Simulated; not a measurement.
# Simulated STM of Au(111)-(2x2)-Sb surface alloy, part 2 of 3

What would an STM show on Au(111)-(2x2)-Sb surface alloy at several biases?

Plane-wave DFT, LDA, built-in PAW (the session's first sound run).

So far, work function, upper face (eV): step 2 (relaxing the slab) 4.98.

## 3. Band densities for the images

This step: plane-wave DFT, LDA, built-in PAW; Tersoff-Hamann images.

In the Tersoff-Hamann model the current follows the density of the states between the Fermi level and the bias, at the tip's place. That density is a faint tail, so the mesh is dense, empty bands are added and converged tightly, and narrow windows give the spectrum.

The input, input.yaml:

```yaml
crystal:
  lattice:
    - [5.7699913345, 0.0, 0.0]
    - [2.8849956672, 4.9969590753, 0.0]
    - [0.0, 0.0, 24.4147672949]
  atoms:
    - { symbol: Au, position: [0.0, 0.0, 0.3481499495] }
    - { symbol: Au, position: [0.0, 0.5, 0.3481499495] }
    - { symbol: Au, position: [0.5, 0.0, 0.3481499495] }
    - { symbol: Au, position: [0.5, 0.5, 0.3481499495] }
    - { symbol: Au, position: [0.1666666667, 0.1666666667, 0.4446320936] }
    - { symbol: Au, position: [0.1666666667, 0.6666666667, 0.4446320936] }
    - { symbol: Au, position: [0.6666666667, 0.1666666667, 0.4446320936] }
    - { symbol: Au, position: [0.6666666667, 0.6666666667, 0.4446320936] }
    - { symbol: Au, position: [0.3350902015, 0.3350902015, 0.5393183356] }
    - { symbol: Au, position: [0.3350902015, 0.829819597, 0.5393183356] }
    - { symbol: Au, position: [0.829819597, 0.3350902015, 0.5393183356] }
    - { symbol: Au, position: [0.8333333333, 0.8333333333, 0.5387951872] }
    - { symbol: Au, position: [-0.0003726047, -0.0003726047, 0.6346609784] }
    - { symbol: Au, position: [-0.0003726047, 0.5007452094, 0.6346609784] }
    - { symbol: Au, position: [0.5007452094, -0.0003726047, 0.6346609784] }
    - { symbol: Sb, position: [0.5, 0.5, 0.6468422775] }
kpoints:
  mp_grid: { grid: [12, 12, 1] }
hamiltonian:
  xc: lda
scf:
  occupations: { method: fermi_dirac, width: 0.05 }
  convergence: { dr2_threshold: 1.0e-09 }
  n_extra_bands: 31
efield:
  axis: 3
  dipole_correction: true
  ramp_position: 0.97
  ramp_width: 0.06
output:
  band_densities:
    - { e_range: [-0.2, 0] }
    - { e_range: [-0.7, 0] }
    - { e_range: [-1.5, 0] }
    - { e_range: [0, 0.2] }
    - { e_range: [0, 0.7] }
    - { e_range: [0, 1.5] }
    - { e_range: [-2.0, -1.8] }
    - { e_range: [-1.8, -1.6] }
    - { e_range: [-1.6, -1.4] }
    - { e_range: [-1.4, -1.2] }
    - { e_range: [-1.2, -1.0] }
    - { e_range: [-1.0, -0.8] }
    - { e_range: [-0.8, -0.6] }
    - { e_range: [-0.6, -0.4] }
    - { e_range: [-0.4, -0.2] }
    - { e_range: [0.2, 0.4] }
    - { e_range: [0.4, 0.6] }
    - { e_range: [0.6, 0.8] }
    - { e_range: [0.8, 1.0] }
    - { e_range: [1.0, 1.2] }
    - { e_range: [1.2, 1.4] }
    - { e_range: [1.4, 1.6] }
    - { e_range: [1.6, 1.8] }
    - { e_range: [1.8, 2.0] }
  band_residual_tolerance: 0.0001
  dos: { projected: true, e_range: [-5, 4] }
  write_potential: true
  write_density: true
  volumetric_format: npy
```

The run is started by

```sh
$ dft run input.yaml --threads 4 --pin off --max-ram 12288MiB --backend cpu --events-out ev --progress --plain --runs-dir out
```

Numbers of over 12 decimals in the logs are rounded to 6 here.

Output:

```text
[...]
Crystal: 16 atoms, lattice volume = 703.937 Å³
Basis set: ecut = 420 eV, 13821 PW (Γ)
Bands: 181, of which v1, the nominal top of the filled ones, is band 150 counted from 1 (149 counted from 0)
Symmetry: 6 space group operations
[...]
k-points: 19 of 144 (time reversal used)
[...]
SCF iter   1: F=—  HF=-199306.520687 eV  |F-HF|=—  |Δ(HF+E_count)|=         —  Δρ=5.75e-3  dr2=1.16e0  ethr=1.77e-3  p=0.031 e·Å  D=7.93e-3 V/Å  ΔV_dip=-0.19 eV  dr2_dipole=1.75e-1  V_vac-E_F(+/−)=4.80/4.99 eV  ⟨swp⟩=8.5  Hψ=15395  notcnv=0  defer=234
[...]
SCF iter  10: F=-199306.418190 eV  HF=-199306.418190 eV  |F-HF|=3.46e-9  |Δ(HF+E_count)|=   1.47e-8  Δρ=3.67e-7  dr2=6.89e-10  ethr=1.00e-12  p=0.092 e·Å  D=2.36e-2 V/Å  ΔV_dip=-0.58 eV  dr2_dipole=8.81e-12  V_vac-E_F(+/−)=4.99/5.57 eV  ⟨swp⟩=24.7  Hψ=18769  notcnv=0
SCF 1 converged in 10 iterations: F = -199306.418190 eV  dr2 = 6.89e-10
[...]
SCF converged after 10 iterations
Free energy (F): -199306.418190 eV
[...]
Internal energy: -199306.377997 eV  (E = F + TS)
E sigma→0 (E₀):  -199306.398094 eV
Entropy (-TS):   -0.040193 eV (-2.512 meV/atom)
Fermi energy:    4.617470 eV
Dipole field:    D = 0.023633 V/Å  (p = 0.091937 e·Å, saw-weighted, corrected)
Work function:   Φ+ = 4.9948 eV   Φ− = 5.5718 eV
[...]
--- Band table (eV; the first three rows and the last of 19) ---
  k-point 0: bands = [... 146 lower, 3.3176, 4.0388, 4.5312, 4.7427, 4.7427, 5.4336, 5.4907, 5.4907, ... 27 higher]
  k-point 1: bands = [... 146 lower, 3.5955, 4.1327, 4.2811, 4.4444, 4.7085, 4.9063, 5.3279, 5.4158, ... 27 higher]
  k-point 2: bands = [... 146 lower, 3.3642, 3.7455, 4.3280, 4.5380, 4.6335, 4.6926, 5.1109, 5.4896, ... 27 higher]
  k-point 18: bands = [... 146 lower, 2.9626, 3.4094, 3.4951, 4.5507, 5.2870, 5.4464, 5.7207, 6.4474, ... 27 higher]
--- Band densities, each state counted as filled ---
  window                                       electrons  max residual (eV)  cut levels
  e_range: [-0.2, 0]                            0.791667             2.2e-6           0
  e_range: [-0.7, 0]                            3.555556             2.2e-6           0
  e_range: [-1.5, 0]                            8.125000             2.2e-6           0
  e_range: [0, 0.2]                             1.361111             2.9e-5           0
  e_range: [0, 0.7]                             4.097222             3.3e-5           0
  e_range: [0, 1.5]                             8.375000             3.3e-5           0
  e_range: [-2, -1.8]                           5.930556             1.9e-6           0
  e_range: [-1.8, -1.6]                         3.277778             1.7e-6           0
  e_range: [-1.6, -1.4]                         1.111111             1.8e-6           0
  e_range: [-1.4, -1.2]                         1.333333             1.9e-6           0
  e_range: [-1.2, -1]                           1.111111             2.0e-6           0
  e_range: [-1, -0.8]                           0.916667             1.9e-6           0
  e_range: [-0.8, -0.6]                         1.291667             2.1e-6           0
  e_range: [-0.6, -0.4]                         1.222222             2.1e-6           0
  e_range: [-0.4, -0.2]                         0.916667             2.1e-6           0
  e_range: [0.2, 0.4]                           1.125000             3.3e-5           0
  e_range: [0.4, 0.6]                           1.083333             3.2e-5           0
  e_range: [0.6, 0.8]                           0.861111             3.2e-5           0
  e_range: [0.8, 1]                             1.486111             3.3e-5           0
  e_range: [1, 1.2]                             0.625000             2.6e-5           0
  e_range: [1.2, 1.4]                           1.208333             3.0e-5           0
  e_range: [1.4, 1.6]                           1.041667             2.2e-5           0
  e_range: [1.6, 1.8]                           1.083333             3.2e-5           0
  e_range: [1.8, 2]                             0.888889             2.0e-5           0
```

Elapsed: 1.7 min, on 4 threads of Arm Neoverse V2, shared host; peak memory 4 GiB; 6.8 min of CPU time.

In the SCF lines HF is the Harris–Foulkes energy and dr2 the Hartree energy of the density residual, in eV; the loop may stop once dr2 is under the threshold and the program's other checks hold. Hψ counts applications of the Hamiltonian.

Numbers from this step:

| Property | Result |
| --- | --- |
| energy at zero smearing | -199306.3981 eV |
| work function, upper face | 4.995 eV |
| work function, lower face | 5.572 eV |
| dipole along the normal | 0.09194 e·Å |
| decay constant at -0.2 V | 1.255 Å⁻¹ |
| decay constant at -0.7 V | 1.275 Å⁻¹ |
| decay constant at -1.5 V | 1.294 Å⁻¹ |
| decay constant at +0.2 V | 1.223 Å⁻¹ |
| decay constant at +0.7 V | 1.200 Å⁻¹ |
| decay constant at +1.5 V | 1.131 Å⁻¹ |
| step between the vacuum levels | -0.5770 eV |

Tip height over the top atom over a1 and a2. Constant current at the density 2.571e-05 e/Å^3, sample bias +0.2 V.

Ten even steps from '_' (2.85 Å) to '@' (3.09 Å):
```
%%##**==--::::--==**##%%@@@@@@@@@@@@@@@@
%%%%##++==------==++##%%%%@@@@@@@@@@@@@@
@@%%##**++==----==++**##%%@@@@@@@@@@@@@@
@@%%##**++==========++**##%%@@@@@@@@@@@@
%%%%##**++++========++++**##%%%%@@@@@@@@
@@%%##**++++++++++++++++++**##%%@@@@@@@@
@@%%##**++++++********++++++**##%%@@@@@@
%%%%##**++++++**********++++++**##%%%%@@
%%%%##**++++++****####****++++++**##%%%%
######**++++++****######****++++++**####
******++++====++****####****++====++++**
++++++==========++**********++==========
--------------====++********++====------
::::::::::::----====++++++++++====----::
....____....::--====++++++++++++====--::
::..______..::--==++++++++++++++++++==--
--::________::--==++****************++==
++--::______::--++**##################**
**++--::....::--++**##%%%%%%%%%%%%%%%%##
##**++--::..::--++**##%%%%@@@@%%@@@@%%%%
```
Columns: a1 from 0 to 0.95; rows upwards: a2 from 0 to 0.95.

Tip height over the top atom over a1 and a2. Constant current at the density 1.852e-04 e/Å^3, sample bias +0.7 V.

Values in Å, 12 rows by 16 columns, each cell a mean:
```
2.93 2.94 2.93 2.92 2.91 2.91 2.92 2.93 2.94 2.93 2.92 2.90 2.88 2.88 2.90 2.92
2.92 2.93 2.95 2.96 2.97 2.97 2.97 2.97 2.95 2.94 2.92 2.90 2.88 2.87 2.88 2.89
2.90 2.92 2.95 2.99 3.03 3.06 3.06 3.05 3.01 2.97 2.94 2.91 2.89 2.88 2.88 2.88
2.91 2.92 2.96 3.01 3.09 3.14 3.17 3.17 3.13 3.08 3.01 2.96 2.92 2.90 2.90 2.90
2.93 2.93 2.95 3.01 3.10 3.17 3.22 3.24 3.23 3.18 3.11 3.03 2.96 2.93 2.93 2.93
2.94 2.94 2.95 2.99 3.07 3.15 3.22 3.27 3.28 3.25 3.19 3.11 3.02 2.96 2.94 2.94
2.93 2.93 2.93 2.95 3.00 3.08 3.16 3.22 3.26 3.26 3.22 3.16 3.06 2.99 2.95 2.93
2.90 2.90 2.90 2.91 2.94 2.99 3.06 3.13 3.18 3.20 3.19 3.15 3.07 3.00 2.94 2.91
2.88 2.87 2.87 2.87 2.89 2.92 2.97 3.02 3.08 3.10 3.11 3.09 3.05 2.99 2.94 2.90
2.89 2.87 2.85 2.85 2.87 2.89 2.92 2.95 2.97 2.99 3.00 3.00 2.99 2.97 2.94 2.92
2.91 2.89 2.87 2.86 2.86 2.89 2.91 2.93 2.94 2.94 2.94 2.94 2.94 2.94 2.94 2.93
2.94 2.92 2.90 2.88 2.87 2.89 2.91 2.93 2.94 2.93 2.92 2.90 2.90 2.91 2.93 2.94
```
Columns: a1 from 0 to 0.95; rows upwards: a2 from 0 to 0.95.

Tip height over the top atom over a1 and a2. Constant current at the density 1.534e-06 e/Å^3, sample bias +0.7 V.

Ten even steps from '_' (4.93 Å) to '@' (5.13 Å):
```
........::::::::........________________
......::::::::::::::......______________
__..::::------------::::..______________
__..::----====++====----::..____________
__..::--==++++****++++==--::..__________
__..::--==++**######**++==--::..________
__..::--==**##%%%%%%%%##**==--::..______
....::--==**##%%@@@@@@%%##**==--::....__
....::--==++##%%@@@@@@@@%%##++==--::....
......::--++**%%@@@@@@@@@@%%**++--::....
......::--==++##%%@@@@@@@@%%##++==--::..
........::--==**##%%@@@@@@%%##**==--::..
........::::--++**##%%%%%%%%##**++--::::
..........::::--==++**######**++==--::::
....____....::::--==++++****++++==--::::
....______....::::----==========----::::
....________......::::------------::::..
......______..........::::::::::::::....
........................................
..........................__________....
```
Columns: a1 from 0 to 0.95; rows upwards: a2 from 0 to 0.95.

Tip height over the top atom over a1 and a2. Constant current at the density 2.291e-04 e/Å^3, sample bias -1.5 V.

Values in Å, 12 rows by 16 columns, each cell a mean:
```
2.91 2.92 2.91 2.91 2.90 2.90 2.91 2.92 2.92 2.91 2.89 2.87 2.85 2.85 2.87 2.89
2.89 2.92 2.94 2.96 2.98 2.98 2.98 2.97 2.95 2.93 2.90 2.87 2.84 2.84 2.84 2.86
2.88 2.91 2.96 3.00 3.05 3.08 3.08 3.07 3.03 2.98 2.94 2.89 2.86 2.84 2.84 2.85
2.88 2.91 2.96 3.03 3.11 3.16 3.19 3.19 3.15 3.10 3.03 2.96 2.90 2.88 2.87 2.87
2.90 2.92 2.96 3.02 3.12 3.19 3.24 3.26 3.24 3.20 3.13 3.05 2.97 2.92 2.90 2.90
2.91 2.92 2.94 3.00 3.09 3.17 3.24 3.28 3.29 3.26 3.21 3.13 3.03 2.97 2.93 2.92
2.90 2.90 2.91 2.94 3.02 3.10 3.18 3.24 3.27 3.27 3.24 3.18 3.08 3.00 2.94 2.91
2.87 2.86 2.87 2.89 2.94 3.01 3.08 3.15 3.20 3.22 3.21 3.17 3.09 3.02 2.95 2.90
2.84 2.82 2.82 2.83 2.87 2.92 2.98 3.04 3.10 3.12 3.13 3.11 3.06 3.01 2.95 2.89
2.85 2.82 2.80 2.80 2.82 2.86 2.90 2.94 2.98 3.00 3.02 3.02 3.00 2.97 2.94 2.90
2.88 2.85 2.82 2.80 2.82 2.85 2.88 2.91 2.93 2.94 2.94 2.93 2.93 2.93 2.93 2.91
2.91 2.89 2.87 2.84 2.84 2.85 2.88 2.90 2.91 2.91 2.90 2.88 2.88 2.89 2.90 2.91
```
Columns: a1 from 0 to 0.95; rows upwards: a2 from 0 to 0.95.

Density over a1 and a2. Constant height 5 Å over the top atom, sample bias -0.7 V.

Values in units of 1e-6 e/Å³, 12 rows by 16 columns, each cell a mean:
```
0.6 0.6 0.6 0.6 0.7 0.7 0.6 0.6 0.6 0.6 0.6 0.5 0.5 0.5 0.5 0.6
0.6 0.6 0.7 0.7 0.8 0.8 0.8 0.7 0.7 0.6 0.6 0.6 0.5 0.5 0.5 0.5
0.6 0.6 0.7 0.8 0.9 0.9 0.9 0.9 0.8 0.8 0.7 0.6 0.6 0.5 0.5 0.5
0.6 0.7 0.7 0.8 1.0 1.1 1.1 1.1 1.1 1.0 0.9 0.7 0.6 0.6 0.6 0.5
0.6 0.6 0.7 0.8 1.0 1.1 1.2 1.2 1.2 1.1 1.0 0.9 0.7 0.7 0.6 0.6
0.6 0.6 0.7 0.8 0.9 1.1 1.2 1.3 1.3 1.3 1.2 1.0 0.9 0.7 0.6 0.6
0.6 0.6 0.6 0.7 0.8 1.0 1.1 1.2 1.3 1.3 1.2 1.1 0.9 0.8 0.7 0.6
0.6 0.6 0.6 0.6 0.7 0.8 0.9 1.0 1.1 1.2 1.1 1.1 1.0 0.8 0.7 0.6
0.6 0.5 0.5 0.6 0.6 0.7 0.8 0.9 1.0 1.0 1.0 1.0 0.9 0.8 0.7 0.6
0.6 0.5 0.5 0.5 0.5 0.6 0.6 0.7 0.8 0.8 0.8 0.8 0.8 0.7 0.7 0.6
0.6 0.6 0.5 0.5 0.5 0.6 0.6 0.6 0.6 0.7 0.7 0.7 0.7 0.7 0.6 0.6
0.6 0.6 0.6 0.6 0.6 0.6 0.6 0.6 0.6 0.6 0.6 0.6 0.6 0.6 0.6 0.6
```
Columns: a1 from 0 to 0.95; rows upwards: a2 from 0 to 0.95.

Table of local density of states 4 A over the top atom by energy, zero at the Fermi level; values in e/(Å³ eV):

```csv
energy (eV),mean over the cell,over Sb (atom 16),over Au (atom 13)
-1.90,5.1e-6,6.1e-6,5.1e-6
-1.70,7.0e-6,8.1e-6,7.3e-6
-1.50,5.7e-6,6.4e-6,5.8e-6
-1.30,6.7e-6,6.6e-6,7.1e-6
-1.10,1.0e-5,1.8e-5,8.8e-6
-0.90,9.7e-6,1.0e-5,9.7e-6
-0.70,1.3e-5,2.0e-5,1.2e-5
-0.50,1.4e-5,3.3e-5,9.9e-6
-0.30,1.4e-5,2.6e-5,1.1e-5
-0.10,1.6e-5,3.9e-5,9.7e-6
0.10,1.1e-5,1.2e-5,1.1e-5
0.30,3.1e-5,4.0e-5,3.0e-5
0.50,2.9e-5,4.4e-5,2.6e-5
0.70,2.5e-5,7.7e-5,1.2e-5
0.90,3.9e-5,7.5e-5,2.9e-5
1.10,1.7e-5,9.6e-6,2.0e-5
1.30,6.7e-5,1.4e-4,4.8e-5
1.50,6.4e-5,1.4e-4,4.3e-5
1.70,4.1e-5,4.2e-5,4.4e-5
1.90,3.9e-5,7.7e-5,2.9e-5
```

States from 0 to 0.7 eV. Planar mean of the window's density against height over the top atom:

```csv
height over the top atom (Å),planar mean of the window's density (e/Å³)
1.50,0.00491
1.75,0.00301
2.00,0.00179
2.25,0.00103
2.50,5.9e-4
2.75,3.3e-4
3.00,1.9e-4
3.25,1.0e-4
3.50,5.7e-5
3.75,3.1e-5
4.00,1.7e-5
4.25,9.4e-6
4.50,5.1e-6
4.75,2.8e-6
5.00,1.5e-6
5.25,8.4e-7
5.50,4.6e-7
5.75,2.5e-7
6.00,1.4e-7
6.25,7.7e-8
6.50,4.3e-8
6.75,2.4e-8
7.00,1.3e-8
```

Projected DOS per atom over height of the atomic layer and energy from the Fermi level. Layers: Au4 Au4 Au4 SbAu3 from below.

Ten even steps from '0' (0.12 states/eV) to '9' (2.85 states/eV), each cell a mean:
```
0000
0000
0000
0000
0000
0000
0000
0000
0000
0000
0001
0001
0001
2111
8962
8764
9555
8467
8557
9557
8887
5776
```
Columns: height of the atomic layer (Å) from 8.5 to 15.6; rows upwards: energy from the Fermi level (eV) from -4.97 to 3.92.

Band density in the ca plane at fractional y = 0.500, with atoms of Au and Sb within 0.2 Å of it.

Ten steps, logarithmic in the rise over the least value, from '0' (0.00 × 1e-2 Å⁻³) to '9' (2.05 × 1e-2 Å⁻³), each cell a mean:
```
67987433443334444334798765321000000000000000
56776434444444444434677654321000000000000000
44555444444444444433444444321100000000000000
55544345555544555434444555432100000000000000
66554345665544455345665676643210000000000000
87765435555544343356765688754210000000000000
98988624555544332357867789864310000000000000
98999734555543332367878779864310000000000000
87877534555544333357866689764210000000000000
76654335555544444346766677653210000000000000
66544345665544555434555566542100000000000000
54454445555544454444444444322100000000000000
55665444444444444433566544321000000000000000
67886434444444444434788764321000000000000000
77997433443333444324799765321000000000000000
```
Columns run along c (16.0 Å, from fractional 0.31 to 0.97 of the cell), rows up along a (5.8 Å). Atoms in or near the plane, at fractional coordinates: Au at (0.35, 0.00), Au at (0.35, 0.50), Au at (0.63, 0.00), Sb at (0.65, 0.50).

Band density in the ca plane at fractional y = 0.500, with atoms of Au and Sb within 0.2 Å of it.

Ten steps, logarithmic in the rise over the least value, from '0' (0.00 × 1e-2 Å⁻³) to '9' (7.88 × 1e-2 Å⁻³), each cell a mean:
```
77987433433333444335899865421000000000000000
66876434444444455434788765321000000000000000
55555444555444566544566554321000000000000000
55544345665444666544566665432100000000000000
66654345665444565446677776542100000000000000
76875434555444454457776788753210000000000000
87998524454444444467877778764210000000000000
88998623444444444568878878764210000000000000
77887434554444444467876788753210000000000000
66765335555444555456777777643100000000000000
55554345665444666445666666532100000000000000
55554445565444566544556554321100000000000000
56665434554444455444677654321000000000000000
67886433444334444435899865321000000000000000
77998523333333444335899775421000000000000000
```
Columns run along c (16.0 Å, from fractional 0.31 to 0.97 of the cell), rows up along a (5.8 Å). Atoms in or near the plane, at fractional coordinates: Au at (0.35, 0.00), Au at (0.35, 0.50), Au at (0.63, 0.00), Sb at (0.65, 0.50).

Band density in the ca plane at fractional y = 0.500, with atoms of Au and Sb within 0.2 Å of it.

Ten steps, logarithmic in the rise over the least value, from '0' (0.00 Å⁻³) to '9' (0.19 Å⁻³), each cell a mean:
```
77998523333333344335899875421000000000000000
66876434444334455434688765321000000000000000
45554335665444566544555554321000000000000000
44444345666445676544556655431100000000000000
55654335665444565445666776532100000000000000
66886434554434444456766677643100000000000000
77998523444333334457767678653100000000000000
88998623444333333457767768753100000000000000
77887423444433444456766677653100000000000000
56765334555444555446676776542100000000000000
45544335666444666444566665432100000000000000
44544335666444666544555554321000000000000000
56765334555434555434666654321000000000000000
67887423444333444335799865421000000000000000
78998623333333333336899876421000000000000000
```
Columns run along c (16.0 Å, from fractional 0.31 to 0.97 of the cell), rows up along a (5.8 Å). Atoms in or near the plane, at fractional coordinates: Au at (0.35, 0.00), Au at (0.35, 0.50), Au at (0.63, 0.00), Sb at (0.65, 0.50).

By hand: a state at energy E under a flat barrier decays with κ = 0.512 √(barrier in eV) Å⁻¹. For the window at +0.2 V the mean barrier is 4.99 − (+0.10) = 4.89 eV, so κ = 1.13 Å⁻¹ for states at the zone centre; the fit gives 1.22 Å⁻¹. It is larger, as for states with momentum along the surface, which decay faster.

Over the biases and setpoints the corrugation runs from 0.17 to 0.99 Å.

(Continued in part 3 of 3.)

[Logs are printed without paths, hosts, clocks, repeated set-up lines and the standing remarks that a program may print on its own settings, such as how far it seeks lower states.]

[Hosts, paths, dates, database ids (printed as entryN), source tags and the programs' standing remarks are cut or masked in the printed files.]
